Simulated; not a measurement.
**The stack of 1T-BiTeI under Bi2Te3 quintuple layer, shifted by a third of the diagonal under a gate**

Aim: charge, voltage and capacitance of the stack of 1T-BiTeI under Bi2Te3 quintuple layer, shifted by a third of the diagonal in a field-effect set-up.

Calculated with an electronic-structure code; plane-wave DFT, PBE-D3(BJ), built-in PAW.

**1. The starting structure**

The cell holds 8 atoms: 1 I, 3 Bi and 4 Te. Cell: a = 4.409 Å, b = 4.409 Å, c = 58.426 Å, α = 90.0°, β = 90.0°, γ = 120.0°. Regions: layer 1: 1T-BiTeI, 3 atoms (1 I, 1 Bi and 1 Te); layer 2: Bi2Te3 quintuple layer, 5 atoms (3 Te and 2 Bi). Vacuum lies along c.

**2. Relaxing the slab**

The starting cell is a guess, so the in-plane lattice and the atoms are relaxed first, with the slab cut off from its images along the normal.

input.yaml reads:

```yaml
crystal:
  lattice:
    - [4.408625, 0.0, 0.0]
    - [-2.2043125, 3.8179812458, 0.0]
    - [0.0, 0.0, 58.4256481363]
  atoms:
    - { symbol: I, position: [0.6666666667, 0.3333333333, 0.3825374765] }
    - { symbol: Bi, position: [0.0, 0.0, 0.4113786212] }
    - { symbol: Te, position: [0.3333333333, 0.6666666667, 0.4377469305] }
    - { symbol: Te, position: [0.6666666667, 0.3333333333, 0.4942289741] }
    - { symbol: Bi, position: [0.0, 0.0, 0.5224699958] }
    - { symbol: Te, position: [0.3333333333, 0.6666666667, 0.5558457488] }
    - { symbol: Bi, position: [0.6666666667, 0.3333333333, 0.5892215018] }
    - { symbol: Te, position: [0.0, 0.0, 0.6174625235] }
  periodic: [true, true, false]
kpoints:
  mp_grid: { grid: [12, 12, 1] }
hamiltonian:
  xc: pbe
  dispersion: d3bj
scf:
  occupations: { method: fermi_dirac, width: 0.05 }
  convergence: { dr2_threshold: 1.0e-09 }
relax:
  f_tol: 0.004
  max_steps: 90
  cell: {}
output:
  write_potential: true
  write_density: true
  volumetric_format: npy
```

Started as:

```console
dft run input.yaml --threads 4 --pin off --max-ram 12288MiB --backend cpu --events-out ev --progress --plain --runs-dir out
```

Numbers of over 12 decimals in the logs are rounded to 6 here.

The program printed:

```text
Warning: relax.cell: scf.convergence.dr2_threshold = 1e-9 eV is looser than the 1.42119547634e-10 eV advised for a relaxation that steers and ends on the stress (1e-10 eV for each atom of the cell: 8, times the square of relax.cell.stress_2d_tol = 0.05 N/m over 23.7 Å (the atoms' height at the walk's start and 5 Å past either face), 2.107e-2 GPa, over a crystal's default 0.05). What an SCF threshold leaves in a stress goes as its square root, and in the free energy as the threshold itself, and one threshold admits the most on a small cell: [figures from the program's tests cut] Set scf.convergence.dr2_threshold to 1.42119547634e-10 eV or tighter. [rest of the remark cut]
Engine: dft, aarch64-unknown-linux-gnu
Pseudopotentials: kind: paw
Pseudopotential: I, paw, valence charge 17, recommended cutoff 420 eV (normal), I.paw
Pseudopotential: Bi, paw, valence charge 15, recommended cutoff 420 eV (normal), Bi.paw
Pseudopotential: Te, paw, valence charge 16, recommended cutoff 420 eV (normal), Te.paw
Functional definition: PBE
  parameter kappa = 0.804
  parameter beta = 0.066725
  exchange = pbe_x(kappa = kappa, mu = beta*pi^2/3)
  correlation = pbe_c(beta = beta)
Crystal: 8 atoms, lattice volume = 983.423 Å³
Basis set: ecut = 420 eV, 19341 PW (Γ), exchange–correlation on 60×60×800 points (8 copies of the dense FFT grid, shifted against one another)
Bands: 76, of which v1, the nominal top of the filled ones, is band 63 counted from 1 (62 counted from 0)
Symmetry: 6 space group operations
Space group: P3m1 (ITA 156), of the structure as read, at distance tolerance 9.9e-5 Å
k-points: 19 of 144 (time reversal used)
Non-local potential: I, projectors of the file, l = 0: 2, l = 1: 2, l = 2: 2, l = 3: 2
Non-local potential: Bi, projectors of the file, l = 0: 2, l = 1: 2, l = 2: 2, l = 3: 2
Non-local potential: Te, projectors of the file, l = 0: 2, l = 1: 2, l = 2: 2, l = 3: 2
PAW form: soft (Blöchl's): semilocal exchange-correlation on the pseudo side does not see the compensation charge
PAW one-centre angular grid: I, 590 points (default); XC on 64 Gauss nodes
PAW one-centre angular grid: Bi, 590 points (default); XC on 64 Gauss nodes
PAW one-centre angular grid: Te, 590 points (default); XC on 64 Gauss nodes
Initial density: superposition of atomic densities (neutral atoms: chi_scale 0, normalization atom), corrected by the library's trained network
Initial wavefunctions: pseudopotential atomic-orbital guess
Functional: x = pbe(κ = 0.804, μ = 0.219515), c = pbe(β = 0.066725)
SCF iter   1: F=—  HF=-72627.135111 eV  |F-HF|=—  |Δ(HF+E_count)|=         —  Δρ=8.20e-4  dr2=8.26e-2  ethr=1.77e-3  ⟨swp⟩=17.0  Hψ=9287  notcnv=0  defer=19
preconditioner: auto → Resta (q_TF=auto, 1.937 Å⁻¹)  ε∞=1.8  [insulator: Δε(μ)=0.640 eV  Ē_g=8.754 eV  σ=0.050 eV  W_gap=0.99  n_scr=150 (ndim 8)  ℏωp=8.0 eV  f_vac=0.703  D(μ)=0.00/eV (n_scr^D=0)  ε∞_Penn≈1.8  vacuum switching on, ρ_ref=5.6e-3 e/Å³]
SCF iter   2: F=—  HF=-72627.160433 eV  |F-HF|=—  |Δ(HF+E_count)|=   2.53e-2  Δρ=1.53e-3  dr2=5.38e-1  ethr=6.56e-5  ⟨swp⟩=4.9  Hψ=3714  notcnv=0  defer=101
SCF iter   3: F=—  HF=-72627.138219 eV  |F-HF|=—  |Δ(HF+E_count)|=   2.22e-2  Δρ=7.94e-4  dr2=2.63e-1  ethr=6.56e-5  ⟨swp⟩=4.0  Hψ=1899  notcnv=0  defer=101
SCF iter   4: F=—  HF=-72627.126799 eV  |F-HF|=—  |Δ(HF+E_count)|=   1.14e-2  Δρ=2.37e-4  dr2=3.28e-3  ethr=6.56e-5  ⟨swp⟩=2.5  Hψ=1914  notcnv=0  defer=90
SCF iter   5: F=—  HF=-72627.127031 eV  |F-HF|=—  |Δ(HF+E_count)|=   2.32e-4  Δρ=1.58e-4  dr2=1.24e-3  ethr=2.60e-6  ⟨swp⟩=2.8  Hψ=1954  notcnv=0  defer=90
SCF iter   6: F=—  HF=-72627.127153 eV  |F-HF|=—  |Δ(HF+E_count)|=   1.22e-4  Δρ=9.50e-5  dr2=1.51e-4  ethr=9.82e-7  ⟨swp⟩=2.4  Hψ=1702  notcnv=0  defer=90
SCF iter   7: F=—  HF=-72627.127289 eV  |F-HF|=—  |Δ(HF+E_count)|=   1.36e-4  Δρ=4.20e-5  dr2=1.84e-5  ethr=1.20e-7  ⟨swp⟩=2.9  Hψ=2075  notcnv=0  defer=90
SCF iter   8: F=—  HF=-72627.127338 eV  |F-HF|=—  |Δ(HF+E_count)|=   4.97e-5  Δρ=1.29e-5  dr2=2.09e-6  ethr=1.46e-8  ⟨swp⟩=2.9  Hψ=2388  notcnv=0  defer=90
SCF iter   9: F=—  HF=-72627.127427 eV  |F-HF|=—  |Δ(HF+E_count)|=   8.82e-5  Δρ=4.58e-6  dr2=2.75e-7  ethr=1.66e-9  ⟨swp⟩=2.9  Hψ=2616  notcnv=0  defer=91
SCF iter  10: F=—  HF=-72627.127427 eV  |F-HF|=—  |Δ(HF+E_count)|=   6.98e-7  Δρ=1.56e-6  dr2=3.08e-8  ethr=2.18e-10  ⟨swp⟩=3.0  Hψ=2324  notcnv=0  defer=91
SCF iter  11: F=—  HF=-72627.127427 eV  |F-HF|=—  |Δ(HF+E_count)|=   1.08e-7  Δρ=5.30e-7  dr2=5.33e-9  ethr=2.45e-11  ⟨swp⟩=2.9  Hψ=2424  notcnv=0  defer=91
SCF iter  12: F=—  HF=-72627.127427 eV  |F-HF|=—  |Δ(HF+E_count)|=   1.25e-8  Δρ=2.28e-7  dr2=4.53e-9  ethr=4.23e-12  ⟨swp⟩=2.7  Hψ=2299  notcnv=0  defer=91
SCF iter  13: F=—  HF=-72627.127427 eV  |F-HF|=—  |Δ(HF+E_count)|=   4.38e-9  Δρ=1.35e-7  dr2=3.98e-9  ethr=3.59e-12  ⟨swp⟩=2.1  Hψ=1648  notcnv=0  defer=92
SCF iter  14: F=-72627.127427 eV  HF=-72627.127427 eV  |F-HF|=6.98e-10  |Δ(HF+E_count)|=   1.85e-9  Δρ=9.44e-8  dr2=3.02e-10  ethr=1.00e-12  ⟨swp⟩=9.2  Hψ=9617  notcnv=0
SCF 1 converged in 14 iterations: F = -72627.127427 eV  dr2 = 3.02e-10
  greatest PAW one-centre occupation: 0.999 electrons in one spin orbital (limit 2), on the I atom at site 0 (counted from 0), in its partial waves of l = 2
relax step   1: F+E_penalty+E_count = -72627.12742745 eV  Δ(F+E_penalty+E_count) = +0.000e0 eV  max|allowed force component| = 1.718e0 eV/Å  Δτ_max = 0.0000 Å  P = +3.620 N/m  Ω = 983.423 Å³  fix = [c, alpha, beta]  reactions: c +0.000 N/m  (14 SCF iters, accepted)
Crystal: 8 atoms, lattice volume = 988.966 Å³
Basis set: ecut = 420 eV, 19473 PW (Γ), exchange–correlation on 60×60×800 points (8 copies of the dense FFT grid, shifted against one another)
Initial density: handed on by an earlier stage of this run
Initial wavefunctions: those handed on with the density
iter 1 solved again at ethr=1.25e-4 eV; its pass at ethr=3.10e-3 eV (dr2=1.58e-1 eV) is discarded
SCF iter   1: F=—  HF=-72627.559579 eV  |F-HF|=—  |Δ(HF+E_count)|=         —  Δρ=1.90e-3  dr2=1.82e-1  ethr=1.25e-4  ⟨swp⟩=4.6  Hψ=7717  notcnv=0
preconditioner: auto → Resta (q_TF=auto, 1.935 Å⁻¹)  ε∞=1.9  [insulator: Δε(μ)=0.669 eV  Ē_g=8.581 eV  σ=0.050 eV  W_gap=1.00  n_scr=148 (ndim 8)  ℏωp=8.0 eV  f_vac=0.699  D(μ)=0.00/eV (n_scr^D=0)  ε∞_Penn≈1.9  vacuum switching on, ρ_ref=5.3e-3 e/Å³]
SCF iter   2: F=—  HF=-72627.618735 eV  |F-HF|=—  |Δ(HF+E_count)|=   5.92e-2  Δρ=2.39e-3  dr2=1.09e0  ethr=1.25e-4  ⟨swp⟩=4.8  Hψ=4176  notcnv=0  defer=60  recentre
[...]
SCF iter  16: F=—  HF=-72627.575673 eV  |F-HF|=—  |Δ(HF+E_count)|=  3.78e-10  Δρ=1.95e-7  dr2=1.24e-9  ethr=1.00e-12  ⟨swp⟩=11.1  Hψ=9516  notcnv=0
SCF iter  17: F=-72627.575673 eV  HF=-72627.575673 eV  |F-HF|=4.37e-11  |Δ(HF+E_count)|=  9.46e-10  Δρ=7.32e-8  dr2=4.88e-11  ethr=1.00e-12  ⟨swp⟩=7.3  Hψ=8594  notcnv=0
SCF 3 converged in 17 iterations: F = -72627.575673 eV  dr2 = 4.88e-11
relax step   3: F+E_penalty+E_count = -72627.57567315 eV  Δ(F+E_penalty+E_count) = -3.484e-2 eV  max|allowed force component| = 3.725e-1 eV/Å  Δτ_max = 0.1775 Å  P = -1.650 N/m  Ω = 982.938 Å³  energy of the carried Pulay correction = +2.356e-5 eV  fix = [c, alpha, beta]  reactions: c -0.000 N/m  (17 SCF iters, accepted)
[...]
relax step   4: F+E_penalty+E_count = -72627.63059903 eV  Δ(F+E_penalty+E_count) = -5.493e-2 eV  max|allowed force component| = 4.615e-2 eV/Å  Δτ_max = 0.1529 Å  P = -0.414 N/m  Ω = 968.021 Å³  energy of the carried Pulay correction = +7.531e-4 eV  fix = [c, alpha, beta]  reactions: c -0.000 N/m  (16 SCF iters, accepted)
[...]
relax step   5: F+E_penalty+E_count = -72627.63190394 eV  Δ(F+E_penalty+E_count) = -1.305e-3 eV  max|allowed force component| = 1.129e-2 eV/Å  Δτ_max = 0.0247 Å  P = -0.025 N/m  Ω = 965.162 Å³  energy of the carried Pulay correction = +8.942e-4 eV  fix = [c, alpha, beta]  reactions: c -0.000 N/m  (13 SCF iters, accepted)
[...]
relax step   6: F+E_penalty+E_count = -72627.63200878 eV  Δ(F+E_penalty+E_count) = -1.048e-4 eV  max|allowed force component| = 1.373e-3 eV/Å  Δτ_max = 0.0096 Å  P = -0.016 N/m  Ω = 964.644 Å³  energy of the carried Pulay correction = +9.198e-4 eV  fix = [c, alpha, beta]  reactions: c -0.000 N/m  (10 SCF iters, accepted)
Initial wavefunctions: pseudopotential atomic-orbital guess (no wavefunctions were taken with the density)
iter 1 solved again at ethr=1.75e-6 eV; its pass at ethr=3.10e-3 eV (dr2=2.21e-3 eV) is discarded
SCF iter   1: F=—  HF=-72627.631007 eV  |F-HF|=—  |Δ(HF+E_count)|=         —  Δρ=1.16e-5  dr2=2.40e-7  ethr=1.75e-6  ⟨swp⟩=5.9  Hψ=14497  notcnv=0
eigensolver tolerance schedule: the retry pair's looser diagonalisation over-reported the residual by 9197.98 of it (diagonalisation noise at an unbounded share of the residual, at the tolerance the schedule requests for it); recorded, not acted on — ethr = c·dr2/N_el stays at c = 1.0e-1
preconditioner: auto → Resta (q_TF=auto, 1.943 Å⁻¹)  ε∞=1.9  [insulator: Δε(μ)=0.687 eV  Ē_g=8.553 eV  σ=0.050 eV  W_gap=1.00  n_scr=150 (ndim 8)  ℏωp=8.1 eV  f_vac=0.697  D(μ)=0.00/eV (n_scr^D=0)  ε∞_Penn≈1.9  vacuum switching on, ρ_ref=5.3e-3 e/Å³]
SCF iter   2: F=—  HF=-72627.631111 eV  |F-HF|=—  |Δ(HF+E_count)|=   1.03e-4  Δρ=5.58e-6  dr2=1.12e-7  ethr=1.91e-10  ⟨swp⟩=5.5  Hψ=5228  notcnv=0
SCF iter   3: F=—  HF=-72627.631111 eV  |F-HF|=—  |Δ(HF+E_count)|=   1.87e-7  Δρ=3.00e-6  dr2=2.95e-6  ethr=8.86e-11  ⟨swp⟩=3.4  Hψ=2857  notcnv=0  recentre
SCF iter   4: F=—  HF=-72627.631111 eV  |F-HF|=—  |Δ(HF+E_count)|=   9.46e-8  Δρ=1.65e-6  dr2=5.61e-7  ethr=8.86e-11  ⟨swp⟩=2.4  Hψ=1986  notcnv=0
SCF iter   5: F=—  HF=-72627.631111 eV  |F-HF|=—  |Δ(HF+E_count)|=   1.80e-8  Δρ=9.81e-7  dr2=2.17e-8  ethr=8.86e-11  ⟨swp⟩=1.8  Hψ=1650  notcnv=0
SCF iter   6: F=—  HF=-72627.631111 eV  |F-HF|=—  |Δ(HF+E_count)|=  8.00e-10  Δρ=5.67e-7  dr2=3.23e-9  ethr=1.73e-11  ⟨swp⟩=2.0  Hψ=1730  notcnv=0
SCF iter   7: F=—  HF=-72627.631111 eV  |F-HF|=—  |Δ(HF+E_count)|=   1.06e-9  Δρ=3.27e-7  dr2=2.53e-9  ethr=2.57e-12  ⟨swp⟩=2.4  Hψ=2127  notcnv=0
SCF iter   8: F=-72627.631111 eV  HF=-72627.631111 eV  |F-HF|=5.82e-11  |Δ(HF+E_count)|=  7.42e-10  Δρ=1.43e-7  dr2=3.28e-10  ethr=1.00e-12  ⟨swp⟩=14.7  Hψ=11009  notcnv=0
SCF 7 converged in 8 iterations: F = -72627.631111 eV  dr2 = 3.28e-10
relax step   7: F+E_penalty+E_count = -72627.63111067 eV  Δ(F+E_penalty+E_count) = +8.981e-4 eV  max|allowed force component| = 1.361e-3 eV/Å  Δτ_max = 0.0000 Å  P = -0.017 N/m  Ω = 964.644 Å³  fix = [c, alpha, beta]  reactions: c -0.000 N/m  stress off target by 1.68e-2 N/m on what of the cell is left free  SCF on the basis re-selected at this cell (its energy is not comparable with the rows above)  (8 SCF iters)
basis re-selected at this cell: Δ(F+E_penalty+E_count) = +8.981e-4 eV, ΔP = -0.001 N/m vs the last step (what re-selecting the basis moved, of the pressure what is left beyond the Pulay correction that the steps carried, after the strain that the cell walked since its last selection, with what the two solves' SCF thresholds leave and, on support functions, any second-order correction that the steps lacked; it is no m [...]
SCF converged after 8 iterations
Free energy (F): -72627.631111 eV
Harris-Foulkes:  -72627.631111 eV  (|F-HF|=5.82e-11)
Internal energy: -72627.631096 eV  (E = F + TS)
E sigma→0 (E₀):  -72627.631103 eV
Entropy (-TS):   -0.000015 eV (-0.002 meV/atom)
Fermi energy:    -4.832225 eV
--- Per-component energies (eV) ---
  E_band       = -3488.680703
  E_kinetic    = 1814.207329
  E_local      = -809122.192393  (includes V_loc(G=0)·N_el)
  E_nonlocal   = 351.896876
  E_hartree    = 403619.481384
  E_xc         = -1080.263791
  E_vxc        = -978.690916  (∫ρ·V_xc dr)
  E_paw        = -55453.221103  (= ΣΔE_a)
  E_vpaw       = -2792.870342  (= ΣTr[D̂ρ^β])
  E_aug_tail   = -0.002051  (compensation charges beyond the density's cutoff)
  E_ewald      = 387245.493455
  E_disp       = -3.030803  (pairwise vdW)
  E_smearing   = -0.000015  (= −TS)
  E_closure    = -0.000000  (closes the sum)
  Σ components = -72627.631111   (vs F -72627.631111, Δ=0.00e0)
--- Forces (eV/Å), atoms counted from 1 ---
  atom   1  I     -0.00000000     0.00000000    -0.00044203
  atom   2  Bi    -0.00000000     0.00000000    -0.00022862
  atom   3  Te     0.00000000    -0.00000000     0.00020166
  atom   4  Te     0.00000000     0.00000000    -0.00043713
  atom   5  Bi     0.00000000    -0.00000000    -0.00041291
  atom   6  Te     0.00000000    -0.00000000    -0.00069730
  atom   7  Bi     0.00000000     0.00000000     0.00136102
  atom   8  Te     0.00000000    -0.00000000     0.00065572
  max |Σ_I F_I| component: 3.95e-7 eV/Å
--- 2D stress c σ (N/m, compression-positive) ---
       -0.016848       0.000000      -0.000000
       -0.000000      -0.016848      -0.000000
       -0.000000      -0.000000      -0.000000
  P = ½ c Tr σ = -0.0168 N/m
--- Band table (eV; the first three rows and the last of 19) ---
  k-point 0: bands = [... 59 lower, -6.1573, -5.8880, -5.8880, -5.1824, -4.4950, -4.0568, -4.0490, -4.0490, ... 9 higher]
  k-point 1: bands = [... 59 lower, -6.0608, -5.8460, -5.6397, -5.3266, -4.2727, -3.9414, -3.9366, -3.8224, ... 9 higher]
  k-point 2: bands = [... 59 lower, -6.1902, -5.8301, -5.6816, -5.4739, -4.0952, -3.7133, -3.6954, -3.3996, ... 9 higher]
  k-point 18: bands = [... 59 lower, -6.5861, -6.4089, -5.9634, -5.8529, -3.6543, -3.3357, -3.0990, -2.4562, ... 9 higher]
  the weakly bound empty levels are not read free of the cell's end (no_gap_told)
--- Relaxed structure (6 steps of the walk, 6 accepted, 1 SCFs on fresh bases) ---
  F+E_penalty+E_count = -72627.63111067 eV   max|allowed force component| = 1.361e-3 eV/Å   (the final SCF, on the basis selected at the relaxed cell)
  cell:  # Å, volume = 964.6444 Å³
    - [4.366330, -3.13047449714336e-18, 0]
    - [-2.183165, 3.781353, 0]
    - [0, 0, 58.4256481363]
  atoms:
    - { symbol: I, position: [0.666667, 0.333333, 0.378916] }
    - { symbol: Bi, position: [-2.942233933598414e-17, -1.850371707681668e-17, 0.414395] }
    - { symbol: Te, position: [0.333333, 0.666667, 0.443933] }
    - { symbol: Te, position: [0.666667, 0.333333, 0.490164] }
    - { symbol: Bi, position: [-3.489426107311379e-17, -1.8503717076816675e-17, 0.519908] }
    - { symbol: Te, position: [0.333333, 0.666667, 0.554708] }
    - { symbol: Bi, position: [0.666667, 0.333333, 0.589621] }
    - { symbol: Te, position: [-3.063241480434854e-17, -1.850371707681668e-17, 0.619246] }
```

Wall time 5.7 min (4 threads of Arm Neoverse V2, shared host); peak memory 2.4 GiB; 23 min of CPU time.

Step by step:

| step | energy less that of the first step (eV) | largest force component (eV/Å) | volume (Å³) |
| --- | --- | --- | --- |
| 1 | 0.0000 | 1.7182 | 983.42 |
| 2 | -0.4134 | 0.4782 | 988.97 |
| 3 | -0.4482 | 0.3725 | 982.94 |
| 4 | -0.5032 | 0.0462 | 968.02 |
| 5 | -0.5045 | 0.0113 | 965.16 |
| 6 | -0.5046 | 0.0014 | 964.64 |
| 7* | -0.5037 | 0.0014 | 964.64 |

Relaxation steps marked * repeat the geometry before them on a plane-wave basis chosen anew for their cell, so energy and pressure can jump there.

The run keeps the 6 symmetry operations that it works with, so distortions that break them were not tested.

| cell as run | before | after | change |
| --- | --- | --- | --- |
| a (Å) | 4.409 | 4.366 | -1.0 % |
| b (Å) | 4.409 | 4.366 | -1.0 % |

The atoms that moved most (Å, along periodic axes as changes of fractional coordinates times the final cell, across vacuum about the mean position):

| atom | dx | dy | dz | length |
| --- | --- | --- | --- | --- |
| Te3 | 0.000 | 0.000 | 0.361 | 0.361 |
| Te4 | 0.000 | 0.000 | -0.238 | 0.238 |
| I1 | 0.000 | 0.000 | -0.212 | 0.212 |
| Bi2 | 0.000 | 0.000 | 0.176 | 0.176 |
| Bi5 | 0.000 | 0.000 | -0.150 | 0.150 |
| Te8 | 0.000 | 0.000 | 0.104 | 0.104 |
| Te6 | 0.000 | 0.000 | -0.066 | 0.066 |
| Bi7 | 0.000 | 0.000 | 0.023 | 0.023 |

The lattice constant a goes from 4.409 to 4.366 Å.

[end of part 1 of 3]

[Logs are printed without paths, hosts, clocks, repeated set-up lines and the standing remarks that a program may print on its own settings, such as how far it seeks lower states.]

[Hosts, paths, dates, database ids (printed as entryN), source tags and the programs' standing remarks are cut or masked in the printed files.]

[Maps of the electrostatic potential energy from the program leave out the sawtooth potential of an applied field or a dipole correction, so their vacuum need not be flat; planar profiles and work functions include it.]
